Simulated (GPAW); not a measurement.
# Calculated records

```
! title: 2H-MoOSe monolayer in an electric field
! method: GPAW, PAW setups; slab in vacuum (and 2 further levels or steps)
! program: GPAW 26.7.0
! settings of one run: mode pw, cutoff 500 eV, PBE, k mesh (12, 12), fermi-dirac smearing, smearing width 0.05 eV, nbands 160, dipole on, probe 6.8 Å, vac 9 Å
! cost: 10 runs, 18 min in all on 1 thread of Arm Neoverse V1, shared host (the runs of this entry)
! notes: This run has no spin polarisation, although Mo can carry a moment. The levels nearest the Fermi level on the mesh lie 0.859 eV apart, so the slab is gapped there: the smearing puts the Fermi level inside the gap, and from either face the ionisation energy is the work function plus 0.41 eV. Both are Kohn-Sham levels on the mesh, and semilocal gaps are too small, so the affinity tends to come out too large and the ionisation energy too small. The relaxation of atoms and cell ran in a fully periodic cell without the dipole layer, so the atoms of this polar layer felt a small spurious field. The layer’s cell and atoms come from the relaxation; spin-orbit coupling and temperature are left out.
! work function, upper and lower face (Fermi level placed in the gap by the smearing): 6.089 and 3.722 eV
! ionisation energy from the upper face (highest filled level on the mesh): 6.50 eV
! electron affinity from the upper face (lowest empty Kohn-Sham level on the mesh): 5.64 eV
! dipole along the normal: -0.105 e Å
! induced dipole per field: 0.203 e Å per V/Å
! out-of-plane polarisability per area, α/(ε0 A): 4.57 Å
CELL_PARAMETERS angstrom
3.04894 0.00000 0.00000
-1.52448 2.64046 0.00000
0.00000 0.00000 20.89640
ATOMIC_POSITIONS crystal
Se 0.33334 0.66667 0.43070
Mo 0.00000 0.00000 0.51584
O 0.33334 0.66667 0.56931
```

[Logs are printed without paths, hosts, clocks, repeated set-up lines and the standing remarks that a program may print on its own settings, such as how far it seeks lower states.]

[Hosts, paths, dates, database ids (printed as entryN), source tags and the programs' standing remarks are cut or masked in the printed files.]
